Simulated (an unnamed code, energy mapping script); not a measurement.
**Spin model of VN in the zinc-blende structure from collinear orders**

Wanted: the magnetic order of VN in the zinc-blende structure, its couplings and an estimate of its ordering temperature, by PBE+U (3.2 eV).

Main program and level: unnamed code; PBE with U = 3.2 eV on V d, ortho-atomic projectors; plane waves, U on orthogonalised atomic orbitals unless named otherwise, collinear spin, no spin–orbit coupling.

### Step 1. The starting structure

It takes space group F-43m (No. 216, cubic). Conventional cell: a = 4.593 Å, b = 4.593 Å, c = 4.593 Å, α = 90.00°, β = 90.00°, γ = 90.00°. V has 4 N at 1.99 Å nearest. Nearest to N lie 4 V at 1.99 Å. zincblende prototype, lattice guessed from radii. Farther neighbours and most contacts between anions are not listed.

This cell was built for the study (zincblende prototype, lattice guessed from radii), not taken from an experiment; the compound need not form in this structure.

The cell was relaxed beforehand in the unnamed code under PBE with U = 3.2 eV on V d, ortho-atomic projectors, from parallel moments.

The U corrects the self-interaction that lets semilocal functionals spread d and f electrons too far. Its value here is typed, not computed.

### Step 2. Probe run

One run in the crystal's own cell, under PBE with U = 2.88 eV on V d, ortho-atomic projectors, shows which elements keep a moment. Transition or f elements with 0.3 μB or more enter the spin model; moments induced on other atoms do not.

The input, input.yaml:

```yaml
crystal:
  lattice:
    - [0.0, 2.296510482, 2.296510482]
    - [2.296510482, 0.0, 2.296510482]
    - [2.296510482, 2.296510482, 0.0]
  atoms:
    - { symbol: V, position: [0.0, 0.0, 0.0], spin: 2.0 }
    - { symbol: "N", position: [0.25, 0.25, 0.25] }
magnetization:
  spin_polarized: true
kpoints:
  mp_grid: { grid: [10, 10, 10] }
hamiltonian:
  xc: pbe
  hubbard:
    sites: [{ species: V, l: d, u_eff: 2.88 }]
    projectors: ortho-atomic
scf:
  occupations: { method: fermi_dirac, width: 0.05 }
output:
  eigenvalues: true
```

Launch:

```bash
> dft run input.yaml --threads 4 --pin off --max-ram 8192MiB --backend cpu --events-out ev --progress --plain --runs-dir out
```

Numbers of over 12 decimals in the logs are rounded to 6 here.

What it wrote:

```text
Engine: dft, aarch64-unknown-linux-gnu
Pseudopotentials: kind: paw
Pseudopotential: V, paw, valence charge 13, recommended cutoff 420 eV (normal), V.paw
Pseudopotential: N, paw, valence charge 5, recommended cutoff 420 eV (normal), N.paw
Functional definition: PBE
  parameter kappa = 0.804
  parameter beta = 0.066725
  exchange = pbe_x(kappa = kappa, mu = beta*pi^2/3)
  correlation = pbe_c(beta = beta)
Crystal: 2 atoms, lattice volume = 24.223 Å³
Basis set: ecut = 420 eV, 459 PW (Γ)
Bands: 14, of which v1, the nominal top of the filled ones, is band 9 counted from 1 (8 counted from 0)
Symmetry: 24 space group operations
Space group: F-43m (ITA 216), of the structure as read, at distance tolerance 2.9e-5 Å
Magnetic group: BNS 216.74 (UNI 1576), of the structure as read, at distance tolerance 2.9e-5 Å
k-points: 47 of 1000 (time reversal used)
Non-local potential: V, projectors of the file, l = 0: 3, l = 1: 2, l = 2: 3, l = 3: 1
Non-local potential: N, projectors of the file, l = 0: 2, l = 1: 2, l = 2: 1
PAW form: soft (Blöchl's): semilocal exchange-correlation on the pseudo side does not see the compensation charge
PAW one-centre angular grid: V, 590 points (default); XC on 64 Gauss nodes
PAW one-centre angular grid: N, 110 points (default); XC on 64 Gauss nodes
Initial density: superposition of atomic densities (chi_scale 0.1, normalization cell, long waves kept (reshape's long-wave potential 0.00 eV rms))
Starting moments: Σ|m| = 2 μB on 1 of 2 sites
Initial wavefunctions: pseudopotential atomic-orbital guess
Functional: x = pbe(κ = 0.804, μ = 0.219515), c = pbe(β = 0.066725)
SCF iter   1: F=—  HF=-3295.301297 eV  |F-HF|=—  |Δ(HF+E_count)|=         —  Δρ=5.35e-2 (↑3.20e-2 ↓5.35e-2)  dr2=1.76e0  dr2_m=1.23e-1  M=2.000 μB ∫|m|=2.318 μB  β_m=1.00  ethr=3.10e-3  ⟨swp⟩=3.5  Hψ=5915  notcnv=0
preconditioner: auto → none  [metal: Δε(μ)=0.034 eV  Ē_g=9.673 eV  σ=0.050 eV  W_gap=0.17  n_scr=8 (ndim 8)  ℏωp=23.9 eV  f_vac=0.000  D(μ)=0.96/eV (n_scr^D=8)  sad-step TF]
SCF iter   2: F=—  HF=-3295.344471 eV  |F-HF|=—  |Δ(HF+E_count)|=   4.32e-2  Δρ=2.60e-2 (↑2.60e-2 ↓2.56e-2)  dr2=6.21e-1  dr2_m=2.39e-2  M=2.000 μB ∫|m|=2.505 μB  β_m=1.00  ethr=3.10e-3  ⟨swp⟩=2.1  Hψ=2490  notcnv=0  defer=52
SCF iter   3: F=—  HF=-3295.313623 eV  |F-HF|=—  |Δ(HF+E_count)|=   3.08e-2  Δρ=1.37e-2 (↑1.37e-2 ↓1.25e-2)  dr2=1.51e-1  dr2_m=2.57e-3  M=2.000 μB ∫|m|=2.533 μB  β_m=0.30  ethr=3.10e-3  ⟨swp⟩=2.5  Hψ=2101  notcnv=0  defer=52
SCF iter   4: F=—  HF=-3295.362206 eV  |F-HF|=—  |Δ(HF+E_count)|=   4.86e-2  Δρ=8.32e-3 (↑8.32e-3 ↓5.51e-3)  dr2=1.81e-2  dr2_m=2.14e-3  M=2.000 μB ∫|m|=2.544 μB  β_m=1.00  ethr=8.39e-4  ⟨swp⟩=2.1  Hψ=2070  notcnv=0  defer=52
[...]
SCF iter  11: F=—  HF=-3295.483679 eV  |F-HF|=—  |Δ(HF+E_count)|=   2.22e-4  Δρ=6.47e-4 (↑6.47e-4 ↓5.32e-4)  dr2=1.12e-4  dr2_m=4.38e-5  M=2.000 μB ∫|m|=2.528 μB  β_m=0.63  ethr=1.24e-6  ⟨swp⟩=2.0  Hψ=1762  notcnv=0  defer=52
SCF iter  12: F=—  HF=-3295.483746 eV  |F-HF|=—  |Δ(HF+E_count)|=   6.71e-5  Δρ=2.96e-4 (↑2.20e-4 ↓2.96e-4)  dr2=5.25e-6  dr2_m=1.33e-5  M=2.000 μB ∫|m|=2.522 μB  β_m=0.77  ethr=6.22e-7  ⟨swp⟩=2.5  Hψ=2072  notcnv=0  defer=52
SCF iter  13: F=—  HF=-3295.483770 eV  |F-HF|=—  |Δ(HF+E_count)|=   2.45e-5  Δρ=8.70e-5 (↑5.19e-5 ↓8.70e-5)  dr2=4.32e-7  dr2_m=1.03e-6  M=2.000 μB ∫|m|=2.518 μB  β_m=0.88  ethr=2.92e-8  ⟨swp⟩=2.0  Hψ=2125  notcnv=0  defer=52
iter 14 did not close the SCF: its close was put off for a magnetic moment that had not settled (scf_convergence_deferred on its scf_iter line)
SCF iter  14: F=-3295.483772 eV  HF=-3295.483772 eV  |F-HF|=4.99e-9  |Δ(HF+E_count)|=   1.40e-6  Δρ=8.00e-6 (↑5.89e-6 ↓8.00e-6)  dr2=1.99e-9  dr2_m=1.03e-8  M=2.000 μB ∫|m|=2.516 μB  β_m=0.88  ethr=5.56e-10  ⟨swp⟩=3.2  Hψ=4427  notcnv=0
SCF iter  15: F=-3295.483772 eV  HF=-3295.483772 eV  |F-HF|=2.50e-11  |Δ(HF+E_count)|=   1.24e-8  Δρ=4.46e-7 (↑3.34e-7 ↓4.46e-7)  dr2=4.00e-12  dr2_m=3.16e-11  M=2.000 μB ∫|m|=2.516 μB  ethr=1.10e-11  ⟨swp⟩=1.0  Hψ=3768  notcnv=0
SCF 1 converged in 15 iterations: F = -3295.483772 eV  dr2 = 4.00e-12
[...]
SCF converged after 15 iterations
Magnetization: 2.0000 μB (10.0000 up, 8.0000 down)
Absolute magnetization: 2.5163 μB (∫|ρ↑−ρ↓|, with the PAW one-centre terms)
Spin contamination: 0.0724 ħ² per cell (⟨S²⟩ above its minimum at these occupations)
Per-site moments (μB) at R_I (Å): [(1.626618, 0.820395), (-0.244531, 0.820395)]
Free energy (F): -3295.483772 eV
Harris-Foulkes:  -3295.483772 eV  (|F-HF|=2.50e-11)
Internal energy: -3295.482267 eV  (E = F + TS)
E sigma→0 (E₀):  -3295.483019 eV
Entropy (-TS):   -0.001505 eV (-0.753 meV/atom)
Fermi energy:    11.700405 eV
--- Per-component energies (eV) ---
  E_band       = -196.507689
  E_kinetic    = 464.797981
  E_local      = -1348.213478  (includes V_loc(G=0)·N_el)
  E_nonlocal   = 2.016377
  E_hartree    = 572.150838
  E_xc         = -189.463606
  E_vxc        = -240.245832  (∫ρ·V_xc dr)
  E_hubbard    = 2.160761  (on-site DFT+U / exact-exchange correction)
  E_vhub       = -0.844766  (the Hubbard potential's part of the band-sum identity)
  E_paw        = -1241.226639  (= ΣΔE_a)
  E_vpaw       = -218.320064  (= ΣTr[D̂ρ^β])
  E_aug_tail   = 0.000402  (compensation charges beyond the density's cutoff)
  E_ewald      = -1557.704901
  E_smearing   = -0.001505  (= −TS)
  E_closure    = -0.000000  (closes the sum)
  Σ components = -3295.483772   (vs F -3295.483772, Δ=0.00e0)
--- Band table (eV; the first three rows and the last of 94) ---
  k-point 0 ↑: bands = [... 5 lower, 7.5398, 7.5398, 7.5398, 10.5098, 10.5098, 13.8506, 16.7986, 16.7986, ... 1 higher]
  k-point 1 ↑: bands = [... 5 lower, 7.3300, 7.5849, 7.5849, 10.4974, 10.4974, 14.2798, 16.5415, 16.7135, ... 1 higher]
  k-point 2 ↑: bands = [... 5 lower, 6.9172, 7.6773, 7.6773, 10.5329, 10.5329, 14.8662, 16.3272, 16.4429, ... 1 higher]
  k-point 46 ↓: bands = [... 5 lower, 7.2338, 8.2970, 8.9399, 12.5744, 14.5205, 15.9223, 16.0611, 17.1107, ... 1 higher]
Occupation matrices written to <dir>
```

The job ended after 1.5 s (4 threads of Arm Neoverse V2, shared host; peak memory 0.31 GiB).

In the SCF lines HF is the Harris–Foulkes energy and dr2 the Hartree energy of the density residual, in eV; the loop may stop once dr2 is under the threshold and the program's other checks hold. Hψ counts applications of the Hamiltonian.

Spin moment in the sphere by atom:

| atom | spin moment in the sphere (μB) |
| --- | --- |
| V1 | 1.63 |
| N2 | -0.24 |

The run ends ferromagnetic; V carries the moments.

### Step 3. A run to fix the orbital filling

A corrected shell can settle in several orbital fillings. One parallel run, with an occupation width a fifth wider than the orders use, therefore is to supply the occupation matrices. All orders start from them.

input.yaml, the sections that differ from step 2:

```yaml
hamiltonian:
  xc: pbe
  hubbard:
    sites: [{ species: V, l: d, u_eff: 3.2 }]
    projectors: ortho-atomic
scf:
  occupations: { method: fermi_dirac, width: 0.06 }
# crystal, magnetization, kpoints, output: as in step 2
```

What it wrote:

```text
[...]
Crystal: 2 atoms, lattice volume = 24.223 Å³
Basis set: ecut = 420 eV, 459 PW (Γ)
Bands: 14, of which v1, the nominal top of the filled ones, is band 9 counted from 1 (8 counted from 0)
Symmetry: 24 space group operations
[...]
k-points: 47 of 1000 (time reversal used)
[...]
Starting moments: Σ|m| = 2 μB on 1 of 2 sites
[...]
SCF iter   1: F=—  HF=-3295.019717 eV  |F-HF|=—  |Δ(HF+E_count)|=         —  Δρ=5.45e-2 (↑3.20e-2 ↓5.45e-2)  dr2=1.82e0  dr2_m=1.26e-1  M=2.000 μB ∫|m|=2.334 μB  β_m=1.00  ethr=3.10e-3  ⟨swp⟩=3.5  Hψ=5906  notcnv=0
[...]
SCF iter  14: F=-3295.246566 eV  HF=-3295.246566 eV  |F-HF|=3.45e-9  |Δ(HF+E_count)|=   6.10e-7  Δρ=4.31e-6 (↑4.31e-6 ↓4.01e-6)  dr2=3.72e-9  dr2_m=3.06e-9  M=2.000 μB ∫|m|=2.529 μB  ethr=5.56e-10  ⟨swp⟩=3.3  Hψ=4166  notcnv=0
SCF 1 converged in 14 iterations: F = -3295.246566 eV  dr2 = 3.72e-9
[...]
SCF converged after 14 iterations
Magnetization: 2.0000 μB (10.0000 up, 8.0000 down)
Absolute magnetization: 2.5293 μB (∫|ρ↑−ρ↓|, with the PAW one-centre terms)
[...]
Per-site moments (μB) at R_I (Å): [(1.637152, 0.820395), (-0.250332, 0.820395)]
Free energy (F): -3295.246566 eV
[...]
Internal energy: -3295.243926 eV  (E = F + TS)
E sigma→0 (E₀):  -3295.245246 eV
Entropy (-TS):   -0.002640 eV (-1.320 meV/atom)
Fermi energy:    11.645637 eV
[...]
--- Band table (eV; the first three rows and the last of 94) ---
  k-point 0 ↑: bands = [... 5 lower, 7.5864, 7.5864, 7.5864, 10.3347, 10.3347, 13.8673, 16.8450, 16.8450, ... 1 higher]
  k-point 1 ↑: bands = [... 5 lower, 7.3743, 7.6282, 7.6282, 10.3268, 10.3268, 14.2981, 16.5873, 16.7584, ... 1 higher]
  k-point 2 ↑: bands = [... 5 lower, 6.9565, 7.7086, 7.7086, 10.3770, 10.3770, 14.8974, 16.3613, 16.4846, ... 1 higher]
  k-point 46 ↓: bands = [... 5 lower, 7.2789, 8.3242, 8.9620, 12.6638, 14.6391, 16.0117, 16.2095, 17.2219, ... 1 higher]
Occupation matrices written to <dir>
```

Run time: 1.3 s. Hardware: 4 threads; peak memory 0.3 GiB.

This step gave:

```
final state                       : ferromagnetic
electrons in the corrected shells : 3.576 e
largest moment                    : 1.637 μB
```

### Step 4. Run 1 (parallel; cell A, 4 atoms)

Each cell gets its own parallel run on the same mesh, so that most of the mesh error cancels in the differences.

The input, input.yaml:

```yaml
crystal:
  lattice:
    - [0.0, -2.296510482, -2.296510482]
    - [-2.296510482, 0.0, -2.296510482]
    - [2.296510482, 2.296510482, -4.593020964]
  atoms:
    - { symbol: V, position: [0.5, 0.5, 0.5], spin: 2.0 }
    - { symbol: V, position: [0.0, 0.0, 0.0], spin: 2.0 }
    - { symbol: "N", position: [0.125, 0.125, 0.625] }
    - { symbol: "N", position: [0.625, 0.625, 0.125] }
magnetization:
  spin_polarized: true
kpoints:
  mp_grid: { grid: [9, 9, 9] }
hamiltonian:
  xc: pbe
  hubbard:
    sites:
      - { species: V, l: d, u_eff: 3.2 }
      - { site: 0, l: d, u_eff: 3.2, starting_ns: [{ spin: up, occupation_matrix: v1_major }, { spin: down, occupation_matrix: v1_minor }] }
      - { site: 1, l: d, u_eff: 3.2, starting_ns: [{ spin: up, occupation_matrix: v1_major }, { spin: down, occupation_matrix: v1_minor }] }
    projectors: ortho-atomic
    occupation_matrices:
      v1_major:
        matrix:
          - [0.882, 0.0, 0.0, 0.0, 0.0]
          - [0.0, 0.392, 0.0, 0.0, 0.0]
          - [0.0, 0.0, 0.392, 0.0, 0.0]
          - [0.0, 0.0, 0.0, 0.882, 0.0]
          - [0.0, 0.0, 0.0, 0.0, 0.392]
      v1_minor:
        matrix:
          - [0.072, 0.0, 0.0, 0.0, 0.0]
          - [0.0, 0.165, 0.0, 0.0, 0.0]
          - [0.0, 0.0, 0.165, 0.0, 0.0]
          - [0.0, 0.0, 0.0, 0.072, 0.0]
          - [0.0, 0.0, 0.0, 0.0, 0.165]
scf:
  occupations: { method: fermi_dirac, width: 0.05 }
output:
  eigenvalues: true
  write_density: true
  write_potential: true
  elf: true
  volumetric_format: npy
```

What it wrote:

```text
[...]
Crystal: 4 atoms, lattice volume = 48.447 Å³
Basis set: ecut = 420 eV, 935 PW (Γ)
Bands: 24, of which v1, the nominal top of the filled ones, is band 18 counted from 1 (17 counted from 0)
Symmetry: 12 space group operations
[...]
k-points: 85 of 729 (time reversal used)
[...]
Starting moments: Σ|m| = 4 μB on 2 of 4 sites
[...]
SCF iter   1: F=—  HF=-6590.645779 eV  |F-HF|=—  |Δ(HF+E_count)|=         —  Δρ=5.36e-2 (↑4.67e-2 ↓5.36e-2)  dr2=3.73e0  dr2_m=3.84e-1  M=4.000 μB ∫|m|=4.644 μB  β_m=1.00  ethr=3.10e-3  ⟨swp⟩=3.4  Hψ=14159  notcnv=0
[...]
SCF iter  13: F=-6590.492516 eV  HF=-6590.492516 eV  |F-HF|=1.22e-8  |Δ(HF+E_count)|=   3.71e-7  Δρ=5.83e-6 (↑5.83e-6 ↓3.15e-6)  dr2=1.56e-8  dr2_m=5.35e-9  M=4.000 μB ∫|m|=5.059 μB  ethr=2.78e-10  ⟨swp⟩=5.2  Hψ=11754  notcnv=0
SCF 1 converged in 13 iterations: F = -6590.492516 eV  dr2 = 1.56e-8
[...]
SCF converged after 13 iterations
Magnetization: 4.0000 μB (20.0000 up, 16.0000 down)
Absolute magnetization: 5.0593 μB (∫|ρ↑−ρ↓|, with the PAW one-centre terms)
[...]
Per-site moments (μB) at R_I (Å): [(1.637096, 0.820395), (1.637096, 0.820395), (-0.250514, 0.820395), (-0.250514, 0.820395)]
Free energy (F): -6590.492516 eV
[...]
Internal energy: -6590.488903 eV  (E = F + TS)
E sigma→0 (E₀):  -6590.490709 eV
Entropy (-TS):   -0.003613 eV (-0.903 meV/atom)
Fermi energy:    11.621754 eV
[...]
--- Specified on-site occupations, and those of the state reported ---
  electrons in the specified blocks: 7.1580 specified, 7.1529 found
  site 0 (l=d) ↑: largest change of an orbital's occupation 0.0006; electrons 2.9400 specified, 2.9398 found; spectral distance 0.0011
[...]
site 1 (l=d) ↓: largest change of an orbital's occupation 0.0005; electrons 0.6390 specified, 0.6367 found; spectral distance 0.0010
[...]
--- Band table (eV; the first three rows and the last of 170) ---
  k-point 0 ↑: bands = [... 14 lower, 7.6883, 7.6883, 10.3350, 10.3350, 11.1339, 11.1339, 12.9223, 13.8668, ... 2 higher]
  k-point 1 ↑: bands = [... 14 lower, 7.6957, 7.6957, 10.3310, 10.3310, 11.0725, 11.0725, 13.0435, 14.0092, ... 2 higher]
  k-point 2 ↑: bands = [... 14 lower, 7.7137, 7.7137, 10.3272, 10.3272, 10.9142, 10.9142, 13.3826, 14.3854, ... 2 higher]
  k-point 84 ↓: bands = [... 14 lower, 8.8497, 8.8517, 13.1479, 13.1628, 14.8611, 14.9991, 15.6408, 15.7289, ... 2 higher]
Occupation matrices written to <dir>
```

The job ended after 6.5 s (4 threads; peak memory 0.52 GiB; 24 s of CPU time).

Spin moment in the sphere by atom:

| atom | spin moment in the sphere (μB) |
| --- | --- |
| V1 | 1.64 |
| V2 | 1.64 |
| N3 | -0.25 |
| N4 | -0.25 |

The run ends ferromagnetic.

Spin density in the ac plane at fractional y = 0.000, with atoms of V within 0.2 Å of it.

Values in e/Å³, 24 rows by 14 columns, each cell a mean:
```
 2.0  1.8  1.1  0.5  0.2  0.1  0.0  0.0  0.0  0.0  0.1  0.3  0.8  1.5
 1.0  1.0  0.8  0.5  0.2  0.1  0.0  0.0  0.0  0.0  0.1  0.2  0.5  0.9
 0.4  0.3  0.4  0.3  0.2  0.1  0.0  0.0  0.0  0.0  0.1  0.1  0.2  0.4
 0.1  0.1  0.1  0.1  0.1  0.1  0.0  0.0  0.0  0.0  0.0  0.1  0.1  0.1
 0.0  0.0  0.0  0.0  0.0  0.0  0.0  0.0  0.0  0.0  0.0  0.0  0.0  0.0
 0.0  0.0  0.0  0.0  0.0  0.0  0.0  0.0  0.0  0.0  0.0  0.0  0.0  0.0
-0.1 -0.1 -0.1 -0.1 -0.1  0.0  0.0  0.0  0.0  0.0  0.0  0.0  0.0  0.0
-0.1 -0.2 -0.2 -0.2 -0.1 -0.1  0.0  0.0  0.0  0.0  0.0  0.0  0.0  0.0
-0.1 -0.2 -0.2 -0.2 -0.2 -0.1  0.0  0.0  0.0  0.0  0.0  0.0  0.0  0.0
 0.0 -0.1 -0.2 -0.2 -0.1 -0.1  0.0  0.0  0.0  0.0  0.0  0.0  0.0  0.0
 0.0  0.0 -0.1 -0.1 -0.1  0.0  0.0  0.0  0.0  0.0  0.0  0.0  0.0  0.0
 0.0  0.0  0.0  0.0  0.0  0.0  0.0  0.0  0.0  0.0  0.0  0.0  0.0  0.0
 0.0  0.0  0.0  0.0  0.0  0.0  0.0  0.0  0.0  0.0  0.0  0.0  0.0  0.0
 0.0  0.0  0.0  0.0  0.0  0.0  0.0  0.0  0.0  0.0  0.0  0.0  0.0  0.0
 0.0  0.0  0.0  0.0  0.0  0.0  0.0  0.0  0.0  0.0  0.0  0.0  0.0  0.0
 0.0  0.0  0.0  0.0  0.0  0.0  0.0  0.0  0.0  0.0  0.0  0.0  0.0  0.0
 0.0  0.0  0.0  0.0  0.0  0.0  0.0  0.0  0.0  0.0  0.0  0.0  0.0  0.0
 0.0  0.0  0.0  0.0  0.0  0.0  0.0  0.0  0.0  0.0  0.0  0.0  0.0  0.0
 0.0  0.0  0.0  0.0  0.0  0.0  0.0  0.0  0.0  0.0  0.0  0.0  0.0  0.0
 0.1  0.1  0.1  0.0  0.0  0.0  0.0  0.0  0.0  0.1  0.1  0.1  0.1  0.1
 0.3  0.3  0.2  0.1  0.0  0.0  0.0  0.0  0.0  0.1  0.2  0.3  0.3  0.2
 0.9  0.7  0.4  0.2  0.1  0.0  0.0  0.0  0.0  0.1  0.2  0.5  0.8  0.8
 1.8  1.3  0.7  0.2  0.1  0.0  0.0  0.0  0.0  0.1  0.2  0.6  1.2  1.7
 2.6  1.8  0.9  0.3  0.1  0.0  0.0  0.0  0.0  0.1  0.1  0.4  1.1  2.1
```
Columns run along a (3.2 Å), rows up along c (5.6 Å). Atoms in or near the plane, at fractional coordinates: V at (0.00, 0.00).

ELF in the ac plane at fractional y = 0.000, with atoms of V within 0.2 Å of it. It is the smooth field of the valence electrons, not physical close to the nuclei.

Ten even steps from '0' (0.04) to '9' (0.82):
```
88985102443102799
88986201232101589
77764200111100257
33332100000000112
11111110000000111
55554432100001234
89999764200001467
99999986310002478
99889998520001479
99767998631001479
99867999741001368
99988999852101258
89999999852100136
78999998753100125
56788877642100013
34455555432100012
12222222221110011
11111111111111111
10000000000011111
00000000000011111
00001111100000000
00011222211000000
00012333321100000
00012455542100000
43212456653112444
87521356663114788
99841246764115899
89862135664115898
78984014664103798
```
Columns run along a (3.2 Å), rows up along c (5.6 Å). Atoms in or near the plane, at fractional coordinates: V at (0.00, 0.00).

(Continued in part 2 of 3.)

[Logs and program files are shortened in this print: banners, set-up blocks, solver, clock and traceback lines can be left out without a mark of their own.]

[Logs are printed without paths, hosts, clocks, repeated set-up lines and the standing remarks that a program may print on its own settings, such as how far it seeks lower states.]

[Hosts, paths, dates, database ids (printed as entryN), source tags and the programs' standing remarks are cut or masked in the printed files.]

[Where a cell is said to come from a database of computed structures, the database is the Materials Project.]
